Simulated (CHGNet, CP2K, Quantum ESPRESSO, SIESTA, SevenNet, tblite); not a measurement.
# Counterpoise by hand: twisted Janus MoSSe bilayer, 27.80° (78 atoms), CP2K double zeta, PBE+D3(BJ)

The cell holds 78 atoms (26 Mo, 26 S and 26 Se). Recipe: Janus MoSSe (a = 3.22 Å) under Janus MoSSe (a = 3.22 Å), bilayer, commensurate cell of 13 unit cells a layer, twist 27.80 deg; facing planes 3.23 Å apart; 14 Å of vacuum; layers as built, displaced by a Gaussian of 0.01 Å.

Calculated with CP2K 2026.2: PBE+D3(BJ); DZVP-UZH, GTH-PBE potentials, 600 Ry; k-points Γ. All runs use one cell and frozen positions; the face is 116.7 Å².

| run | free energy (eV) |
| --- | --- |
| whole cell | -61964.179 |
| lower part alone | -30980.352 |
| upper part alone | -30980.373 |
| lower part, with the upper part's basis functions | -30980.520 |
| upper part, with the lower part's basis functions | -30980.473 |

**Question.** Find the interaction energy per area with and without counterpoise, and the basis set superposition error of each part.

**Working.**

Uncorrected: -61964.179 − (-30980.352) − (-30980.373) = -3.454 eV, or -29.6 meV/Å².

The added functions change the lower part by -30980.520 − (-30980.352) = -0.168 eV and the upper part by -30980.473 − (-30980.373) = -0.100 eV, both downwards, as a larger basis should.

Counterpoise: -61964.179 − (-30980.520) − (-30980.473) = -3.186 eV, or -27.3 meV/Å².

A plane-wave run of the same three cells (Quantum ESPRESSO, PBE+D3(BJ); plane waves, SSSP efficiency, 45/360 Ry; k-points Γ), whose basis doesn't follow the atoms, gives -3.196 eV, or -27.4 meV/Å². The uncorrected value lies 2.2 meV/Å² from it and the corrected one 0.1, on the other side.

Limits: the two programs also differ in potentials, and the geometry isn't a DFT minimum.

Wall times in the study that this comes from, which may hold more runs than are used here (PBE+D3(BJ), MoSeS, k-mesh 1×1×1), all on 4 MPI ranks of Arm Neoverse V1, shared host:

| program | run | atoms | basis | runs | wall time |
| --- | --- | --- | --- | --- | --- |
| Quantum ESPRESSO's pw.x | SCF | 78 | – | 1 | 11 min |
| Quantum ESPRESSO's pw.x | SCF | 39 | – | 2 | 4.6 to 4.8 min each |

[Hosts, paths, dates, database ids (printed as entryN), source tags and the programs' standing remarks are cut or masked in the printed files.]

[This study's Quantum ESPRESSO runs used version 7.5.]
